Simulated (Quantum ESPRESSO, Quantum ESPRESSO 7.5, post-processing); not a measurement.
## germanene, 1 layer: cutoff convergence

Aim: how far one choice must go before the vacuum level and the energy of germanene, 1 layer stand still, and what it costs.

Program: Quantum ESPRESSO 7.5. Level of theory: plane-wave DFT, PBE, GBRV ultrasoft pseudopotentials. Results are calculated unless marked as measured.

This is a report of a sequence of runs, with most program output left out.

## 1. Set-up

The cell holds 2 atoms: 2 Ge. Its edges and angles: a = 4.060 Å, b = 4.060 Å, c = 17.690 Å, α = 90.0°, β = 90.0°, γ = 120.0°. It derives from Ge. Vacuum lies along c.

## 2. Self-consistent run: ecutwfc 60 Ry, ecutrho 300 Ry

The first run is the reference of the series.

Contents of c0.in:

```
&control
  prefix = 'c0'
  outdir = './out'
  pseudo_dir = './pseudo'
  calculation = 'scf'
  tprnfor = .true.
/
&system
  ibrav = 0
  nat = 2
  ntyp = 1
  ecutwfc = 60
  ecutrho = 300
  occupations = 'smearing'
  smearing = 'fd'
  degauss = 0.004
  assume_isolated = 'esm'
  esm_bc = 'bc1'
/
&electrons
  conv_thr = 1e-07
  mixing_beta = 0.4
  electron_maxstep = 120
  mixing_mode = 'local-TF'
/
ATOMIC_SPECIES
  Ge  72.6300  ge_pbe_v1.4.uspp.F.UPF
CELL_PARAMETERS angstrom
  4.06000000000000 0.00000000000000 0.00000000000000
  -2.03000000000000 3.51606313936482 0.00000000000000
  0.00000000000000 0.00000000000000 17.69000000000000
ATOMIC_POSITIONS crystal
  Ge  0.666666666667 0.333333333333 -0.019502543810
  Ge  0.333333333333 0.666666666667 0.019502543810
K_POINTS automatic
  6 6 1 0 0 0
```

Run with:

```
> OMP_NUM_THREADS=1 mpirun -n 4 pw.x -nk 2 -in c0.in > c0.out
```

Elapsed: 27 s, on 4 MPI ranks of Arm Neoverse V1, shared host; peak memory 0.79 GiB.

Read from the output:

* free energy: -5812.7465 eV
* energy at zero smearing: -5812.7423 eV
* Fermi energy: -4.462 eV
* valence top, on the run's zero: -4.462 eV
* conduction bottom, on the run's zero: -4.462 eV
* gap by band count: 5.53e-9 eV
* vacuum line at the lower end of the cell, over the Fermi level: 4.462 eV
* vacuum line at the upper end of the cell, over the Fermi level: 4.462 eV

Electrostatic potential energy of an electron; zero at the Fermi level. Potential energy, planar mean against z:

| z (Å) | potential energy, planar mean (eV) |
| --- | --- |
| -8 | 4.46 |
| -7 | 4.46 |
| -6 | 4.46 |
| -5 | 4.46 |
| -4 | 4.46 |
| -3 | 4.43 |
| -2 | 4.05 |
| -1 | -1.12 |
| 0 | -10.9 |
| 1 | -1.12 |
| 2 | 4.05 |
| 3 | 4.43 |
| 4 | 4.46 |
| 5 | 4.46 |
| 6 | 4.46 |
| 7 | 4.46 |
| 8 | 4.46 |

The program's own clock; routines nest. Time by routine:

| routine | wall time (s) | calls |
| --- | --- | --- |
| PWSCF | 26.25 | 1 |
| electrons | 25.11 | 1 |
| c_bands | 14.83 | 13 |
| cegterg | 13.49 | 52 |
| h_psi | 10.88 | 542 |
| fftw | 10.32 | 7840 |
| vloc_psi | 9.9 | 542 |
| mix_rho | 4.1 | 13 |
| sum_band | 3.5 | 13 |
| ffts | 2.51 | 1297 |
| newd | 1.77 | 13 |
| v_of_rho | 1.03 | 13 |
| init_run | 0.72 | 1 |
| calbec | 0.6 | 610 |

By band count these two levels touch or overlap: there is no gap, and they are no band edges.

The vacuum levels are read from the outermost 0.7 Å of the cell on either side.

The run needed 12 iterations to bring the estimated error under 1e-07 Ry; the largest force on any atom, held or free, is 0.06 eV/Å.

Inside the slab this potential holds the local part of the pseudopotentials, which can be repulsive at the nuclei; only its value in the vacuum has a meaning of its own.

## 3. Ground state: ecutwfc 50 Ry, ecutrho 250 Ry

c1.in, as its differences from the input of step 2:

```diff
@@ -1,3 +1,3 @@
 &control
-  prefix = 'c0'
+  prefix = 'c1'
   outdir = './out'
@@ -11,4 +11,4 @@
   ntyp = 1
-  ecutwfc = 60
-  ecutrho = 300
+  ecutwfc = 50
+  ecutrho = 250
   occupations = 'smearing'
```

Run with:

```
> OMP_NUM_THREADS=1 mpirun -n 4 pw.x -nk 2 -in c1.in > c1.out
```

Run time: 21 s. Hardware: 4 MPI ranks; peak memory 0.57 GiB; 82 s of CPU time.

Read from the output:

```
free energy                                                    : -5812.7445 eV
energy at zero smearing                                        : -5812.7403 eV
Fermi energy                                                   : -4.463 eV
valence top, on the run's zero                                 : -4.463 eV
conduction bottom, on the run's zero                           : -4.463 eV
gap by band count                                              : 5.70e-9 eV
vacuum line at the lower end of the cell, over the Fermi level : 4.463 eV
vacuum line at the upper end of the cell, over the Fermi level : 4.463 eV
```

The program's own clock; routines nest. Time by routine:

| routine | wall time (s) | calls |
| --- | --- | --- |
| PWSCF | 20.18 | 1 |
| electrons | 19.27 | 1 |
| c_bands | 11.46 | 13 |
| cegterg | 10.39 | 52 |
| h_psi | 8.34 | 550 |
| fftw | 7.96 | 7680 |
| vloc_psi | 7.58 | 550 |
| mix_rho | 3.04 | 13 |
| sum_band | 2.71 | 13 |
| ffts | 1.85 | 1275 |
| newd | 1.4 | 13 |
| v_of_rho | 0.76 | 13 |
| init_run | 0.57 | 1 |
| calbec | 0.47 | 618 |

By band count these two levels touch or overlap: there is no gap, and they are no band edges.

Counted from each run's own zero (the Fermi level), the vacuum level differs from the first run's by +1 meV.

## 4. SCF with pw.x: ecutwfc 40 Ry, ecutrho 200 Ry

c2.in, as its differences from the input of step 3:

```diff
@@ -1,3 +1,3 @@
 &control
-  prefix = 'c1'
+  prefix = 'c2'
   outdir = './out'
@@ -11,4 +11,4 @@
   ntyp = 1
-  ecutwfc = 50
-  ecutrho = 250
+  ecutwfc = 40
+  ecutrho = 200
   occupations = 'smearing'
```

Run with:

```
> OMP_NUM_THREADS=1 mpirun -n 4 pw.x -nk 2 -in c2.in > c2.out
```

Wall time 11 s (4 MPI ranks); peak memory 0.3 GiB; 45 s of CPU time.

Numbers from this step:

```
free energy             : -5812.7336 eV
energy at zero smearing : -5812.7294 eV
gap by band count       : 2.05e-8 eV
```

The program's own clock; routines nest. Time by routine:

| routine | wall time (s) | calls |
| --- | --- | --- |
| PWSCF | 10.75 | 1 |
| electrons | 10.11 | 1 |
| c_bands | 5.3 | 13 |
| cegterg | 4.61 | 52 |
| h_psi | 3.24 | 465 |
| vloc_psi | 2.75 | 465 |
| fftw | 2.74 | 7202 |
| mix_rho | 1.81 | 13 |
| sum_band | 1.57 | 13 |
| newd | 0.99 | 13 |
| ffts | 0.92 | 1311 |
| v_of_rho | 0.52 | 13 |
| init_run | 0.38 | 1 |
| calbec | 0.31 | 533 |

By band count these two levels touch or overlap: there is no gap, and they are no band edges.

Counted from each run's own zero (the Fermi level), the vacuum level differs from the first run's by +1 meV.

## 5. Ground state: ecutwfc 34 Ry, ecutrho 170 Ry

c3.in, as its differences from the input of step 4:

```diff
@@ -1,3 +1,3 @@
 &control
-  prefix = 'c2'
+  prefix = 'c3'
   outdir = './out'
@@ -11,4 +11,4 @@
   ntyp = 1
-  ecutwfc = 40
-  ecutrho = 200
+  ecutwfc = 34
+  ecutrho = 170
   occupations = 'smearing'
```

Run with:

```
> OMP_NUM_THREADS=1 mpirun -n 4 pw.x -nk 2 -in c3.in > c3.out
```

Run time: 10 s. Hardware: 4 MPI ranks; peak memory 0.42 GiB.

Numbers from this step:

```
free energy                                                    : -5812.6883 eV
energy at zero smearing                                        : -5812.6841 eV
Fermi energy                                                   : -4.464 eV
valence top, on the run's zero                                 : -4.464 eV
conduction bottom, on the run's zero                           : -4.464 eV
gap by band count                                              : 3.39e-7 eV
vacuum line at the lower end of the cell, over the Fermi level : 4.464 eV
vacuum line at the upper end of the cell, over the Fermi level : 4.464 eV
```

The program's own clock; routines nest. Time by routine:

| routine | wall time (s) | calls |
| --- | --- | --- |
| PWSCF | 9.85 | 1 |
| electrons | 9.3 | 1 |
| c_bands | 5.34 | 12 |
| cegterg | 4.82 | 48 |
| h_psi | 3.77 | 492 |
| fftw | 3.55 | 6702 |
| vloc_psi | 3.39 | 492 |
| mix_rho | 1.66 | 12 |
| sum_band | 1.33 | 12 |
| ffts | 0.98 | 1254 |
| newd | 0.69 | 12 |
| init_run | 0.33 | 1 |
| v_of_rho | 0.33 | 12 |
| calbec | 0.24 | 556 |

By band count these two levels touch or overlap: there is no gap, and they are no band edges.

Counted from each run's own zero (the Fermi level), the vacuum level differs from the first run's by +2 meV.

## 6. Ground state: ecutwfc 28 Ry, ecutrho 140 Ry

c4.in, as its differences from the input of step 5:

```diff
@@ -1,3 +1,3 @@
 &control
-  prefix = 'c3'
+  prefix = 'c4'
   outdir = './out'
@@ -11,4 +11,4 @@
   ntyp = 1
-  ecutwfc = 34
-  ecutrho = 170
+  ecutwfc = 28
+  ecutrho = 140
   occupations = 'smearing'
```

Run with:

```
> OMP_NUM_THREADS=1 mpirun -n 4 pw.x -nk 2 -in c4.in > c4.out
```

The job ended after 6.9 s (4 MPI ranks; peak memory 0.35 GiB; 27 s of CPU time).

This step gave:

| Property | Result |
| --- | --- |
| free energy | -5811.6671 eV |
| energy at zero smearing | -5811.6629 eV |
| Fermi energy | -4.473 eV |
| valence top, on the run's zero | -4.472 eV |
| conduction bottom, on the run's zero | -4.472 eV |
| gap by band count | 8.92e-8 eV |
| vacuum line at the lower end of the cell, over the Fermi level | 4.472 eV |
| vacuum line at the upper end of the cell, over the Fermi level | 4.472 eV |

The program's own clock; routines nest. Time by routine:

| routine | wall time (s) | calls |
| --- | --- | --- |
| PWSCF | 6.35 | 1 |
| electrons | 5.93 | 1 |
| c_bands | 3.36 | 13 |
| cegterg | 3.04 | 52 |
| h_psi | 2.23 | 450 |
| fftw | 2.03 | 6886 |
| vloc_psi | 1.95 | 450 |
| mix_rho | 1.15 | 13 |
| sum_band | 0.81 | 13 |
| ffts | 0.61 | 1379 |
| newd | 0.37 | 13 |
| v_of_rho | 0.29 | 13 |
| init_run | 0.24 | 1 |
| calbec | 0.18 | 518 |

By band count these two levels touch or overlap: there is no gap, and they are no band edges.

Counted from each run's own zero (the Fermi level), the vacuum level differs from the first run's by +10 meV.

## 7. SCF with pw.x: ecutwfc 22 Ry, ecutrho 110 Ry

c5.in, as its differences from the input of step 6:

```diff
@@ -1,3 +1,3 @@
 &control
-  prefix = 'c4'
+  prefix = 'c5'
   outdir = './out'
@@ -11,4 +11,4 @@
   ntyp = 1
-  ecutwfc = 28
-  ecutrho = 140
+  ecutwfc = 22
+  ecutrho = 110
   occupations = 'smearing'
```

Run with:

```
> OMP_NUM_THREADS=1 mpirun -n 4 pw.x -nk 2 -in c5.in > c5.out
```

Run time: 6.5 s. Hardware: 4 MPI ranks; peak memory 0.29 GiB.

Numbers from this step:

| Property | Result |
| --- | --- |
| free energy | -5802.8044 eV |
| energy at zero smearing | -5802.8002 eV |
| Fermi energy | -4.662 eV |
| valence top, on the run's zero | -4.662 eV |
| conduction bottom, on the run's zero | -4.662 eV |
| gap by band count | 2.00e-7 eV |
| vacuum line at the lower end of the cell, over the Fermi level | 4.662 eV |
| vacuum line at the upper end of the cell, over the Fermi level | 4.662 eV |

The program's own clock; routines nest. Time by routine:

| routine | wall time (s) | calls |
| --- | --- | --- |
| PWSCF | 5.88 | 1 |
| electrons | 5.47 | 1 |
| c_bands | 3.25 | 15 |
| cegterg | 2.93 | 60 |
| h_psi | 2.2 | 563 |
| fftw | 2.08 | 7960 |
| vloc_psi | 1.97 | 563 |
| mix_rho | 1.04 | 15 |
| sum_band | 0.71 | 15 |
| ffts | 0.59 | 1629 |
| newd | 0.3 | 15 |
| init_run | 0.26 | 1 |
| v_of_rho | 0.21 | 15 |
| cdiaghg | 0.18 | 555 |

By band count these two levels touch or overlap: there is no gap, and they are no band edges.

Counted from each run's own zero (the Fermi level), the vacuum level differs from the first run's by +200 meV.

## 8. Self-consistent run: ecutwfc 18 Ry, ecutrho 90 Ry

c6.in, as its differences from the input of step 7:

```diff
@@ -1,3 +1,3 @@
 &control
-  prefix = 'c5'
+  prefix = 'c6'
   outdir = './out'
@@ -11,4 +11,4 @@
   ntyp = 1
-  ecutwfc = 22
-  ecutrho = 110
+  ecutwfc = 18
+  ecutrho = 90
   occupations = 'smearing'
```

Run with:

```
> OMP_NUM_THREADS=1 mpirun -n 4 pw.x -nk 2 -in c6.in > c6.out
```

It took 6.9 s on 4 MPI ranks; peak memory 0.26 GiB; 27 s of CPU time.

Read from the output:

| Item | Value |
| --- | --- |
| free energy | -5773.9430 eV |
| energy at zero smearing | -5773.9383 eV |
| Fermi energy | -5.313 eV |
| valence top, on the run's zero | -5.307 eV |
| conduction bottom, on the run's zero | -5.307 eV |
| gap by band count | 5.02e-8 eV |
| slope of the potential below | -0.003484 eV/Å |
| vacuum line at the lower end of the cell, over the Fermi level | 5.312 eV |
| slope of the potential above | 0.003484 eV/Å |
| vacuum line at the upper end of the cell, over the Fermi level | 5.312 eV |

The program's own clock; routines nest. Time by routine:

| routine | wall time (s) | calls |
| --- | --- | --- |
| PWSCF | 6.37 | 1 |
| electrons | 6.04 | 1 |
| c_bands | 3.38 | 22 |
| cegterg | 3.06 | 88 |
| h_psi | 2.45 | 565 |
| fftw | 2.44 | 10126 |
| vloc_psi | 2.26 | 565 |
| mix_rho | 1.22 | 22 |
| sum_band | 0.85 | 22 |
| ffts | 0.73 | 2282 |
| newd | 0.33 | 23 |
| v_of_rho | 0.27 | 23 |
| init_run | 0.2 | 1 |
| cdiaghg | 0.18 | 561 |

By band count these two levels touch or overlap: there is no gap, and they are no band edges.

Counted from each run's own zero (the Fermi level), the vacuum level differs from the first run's by +850 meV.

## 9. Self-consistent run: ecutwfc 40 Ry, ecutrho 160 Ry

c7.in, as its differences from the input of step 8:

```diff
@@ -1,3 +1,3 @@
 &control
-  prefix = 'c6'
+  prefix = 'c7'
   outdir = './out'
@@ -11,4 +11,4 @@
   ntyp = 1
-  ecutwfc = 18
-  ecutrho = 90
+  ecutwfc = 40
+  ecutrho = 160
   occupations = 'smearing'
```

Run with:

```
> OMP_NUM_THREADS=1 mpirun -n 4 pw.x -nk 2 -in c7.in > c7.out
```

It took 9.5 s on 4 MPI ranks; peak memory 0.27 GiB.

Numbers from this step:

| Item | Value |
| --- | --- |
| free energy | -5812.7336 eV |
| energy at zero smearing | -5812.7294 eV |
| Fermi energy | -4.462 eV |
| valence top, on the run's zero | -4.462 eV |
| conduction bottom, on the run's zero | -4.462 eV |
| gap by band count | 2.15e-8 eV |
| vacuum line at the lower end of the cell, over the Fermi level | 4.462 eV |
| vacuum line at the upper end of the cell, over the Fermi level | 4.462 eV |

The program's own clock; routines nest. Time by routine:

| routine | wall time (s) | calls |
| --- | --- | --- |
| PWSCF | 8.92 | 1 |
| electrons | 8.42 | 1 |
| c_bands | 4.8 | 12 |
| cegterg | 4.22 | 48 |
| h_psi | 2.94 | 497 |
| vloc_psi | 2.48 | 497 |
| fftw | 2.48 | 6690 |
| mix_rho | 1.59 | 12 |
| sum_band | 1.15 | 12 |
| ffts | 0.8 | 1174 |
| newd | 0.66 | 12 |
| init_run | 0.29 | 1 |
| v_of_rho | 0.29 | 12 |
| calbec | 0.28 | 561 |

By band count these two levels touch or overlap: there is no gap, and they are no band edges.

Counted from each run's own zero (the Fermi level), the vacuum level differs from the first run's by -0 meV.

## 10. SCF with pw.x: ecutwfc 40 Ry, ecutrho 320 Ry

c8.in, as its differences from the input of step 9:

```diff
@@ -1,3 +1,3 @@
 &control
-  prefix = 'c7'
+  prefix = 'c8'
   outdir = './out'
@@ -12,3 +12,3 @@
   ecutwfc = 40
-  ecutrho = 160
+  ecutrho = 320
   occupations = 'smearing'
```

Run with:

```
> OMP_NUM_THREADS=1 mpirun -n 4 pw.x -nk 2 -in c8.in > c8.out
```

The job ended after 14 s (4 MPI ranks; peak memory 0.51 GiB).

Numbers from this step:

```
free energy                                                    : -5812.7340 eV
energy at zero smearing                                        : -5812.7298 eV
Fermi energy                                                   : -4.463 eV
valence top, on the run's zero                                 : -4.463 eV
conduction bottom, on the run's zero                           : -4.463 eV
gap by band count                                              : 4.01e-9 eV
vacuum line at the lower end of the cell, over the Fermi level : 4.463 eV
vacuum line at the upper end of the cell, over the Fermi level : 4.463 eV
```

The program's own clock; routines nest. Time by routine:

| routine | wall time (s) | calls |
| --- | --- | --- |
| PWSCF | 13.53 | 1 |
| electrons | 12.56 | 1 |
| c_bands | 5.28 | 13 |
| cegterg | 4.76 | 52 |
| h_psi | 3.32 | 547 |
| vloc_psi | 2.82 | 547 |
| fftw | 2.8 | 7482 |
| sum_band | 2.59 | 13 |
| newd | 1.93 | 13 |
| mix_rho | 1.81 | 13 |
| v_of_rho | 1.11 | 13 |
| ffts | 0.92 | 1311 |
| fft | 0.56 | 179 |
| init_run | 0.54 | 1 |

By band count these two levels touch or overlap: there is no gap, and they are no band edges.

Counted from each run's own zero (the Fermi level), the vacuum level differs from the first run's by +1 meV.

## 11. The series side by side

All levels:

| level | vacuum level over the Fermi level (eV) | its change from the first (meV) | energy from the first (meV an atom) | SCF iterations | wall time (s) | peak memory (GiB) | CPU time (s) |
| --- | --- | --- | --- | --- | --- | --- | --- |
| ecutwfc 60 Ry, ecutrho 300 Ry | 4.462 | 0 | 0 | 12 | 26.83 | 0.79 | 106.6 |
| ecutwfc 50 Ry, ecutrho 250 Ry | 4.463 | 0.7 | 0.9877 | 12 | 20.75 | 0.57 | 82.29 |
| ecutwfc 40 Ry, ecutrho 200 Ry | 4.463 | 1.1 | 6.423 | 12 | 11.32 | 0.3 | 44.83 |
| ecutwfc 34 Ry, ecutrho 170 Ry | 4.464 | 1.602 | 29.1 | 11 | 10.41 | 0.42 | 41.14 |
| ecutwfc 28 Ry, ecutrho 140 Ry | 4.472 | 10.49 | 539.7 | 12 | 6.93 | 0.35 | 27.15 |
| ecutwfc 22 Ry, ecutrho 110 Ry | 4.662 | 199.6 | 4971 | 14 | 6.46 | 0.29 | 25.34 |
| ecutwfc 18 Ry, ecutrho 90 Ry | 5.312 | 850.3 | 19402 | 22 | 6.94 | 0.26 | 27.33 |
| ecutwfc 40 Ry, ecutrho 160 Ry | 4.462 | -0.3 | 6.442 | 11 | 9.47 | 0.27 | 37.52 |
| ecutwfc 40 Ry, ecutrho 320 Ry | 4.463 | 0.9 | 6.23 | 12 | 14.09 | 0.51 | 55.92 |

## 12. Summary of results

```yaml
vacuum_level_over_the_fermi_level_ecutwfc_60_ry_ecutrho_300_ry: 4.462 eV
cheapest_step_of_the_main_series_that_with_all_steps_before_it_keeps_the_vacuum_level_within_20_mev_of_the_first: ecutwfc 28 Ry, ecutrho 140 Ry: +10 meV, 27 s of CPU time against 1.8 min
setting_with_the_largest_shift_of_the_level: ecutwfc 18 Ry, ecutrho 90 Ry: +850 meV
```

**Reading.** The cheapest step of the main series that, with all steps before it, keeps the vacuum level within 20 meV of the first is ecutwfc 28 Ry, ecutrho 140 Ry: +10 meV, 27 s of CPU time against 1.8 min. Over the series the energy moves by up to 19402 meV an atom and the vacuum level by up to 850 meV. At the customary cutoff (third row) the total energy is still 6.4 meV an atom off while the level is within 1 meV. The times come from a shared host and are rough. Peak memory is sampled during the run and can miss the peak. The geometry is as built, not relaxed.

[Logs are printed without paths, hosts, clocks, repeated set-up lines and the standing remarks that a program may print on its own settings, such as how far it seeks lower states.]

[Hosts, paths, dates, database ids (printed as entryN), source tags and the programs' standing remarks are cut or masked in the printed files.]

[Maps of the electrostatic potential energy from the unnamed code leave out the sawtooth potential of an applied field or a dipole correction, so their vacuum need not be flat; planar profiles and work functions include it.]
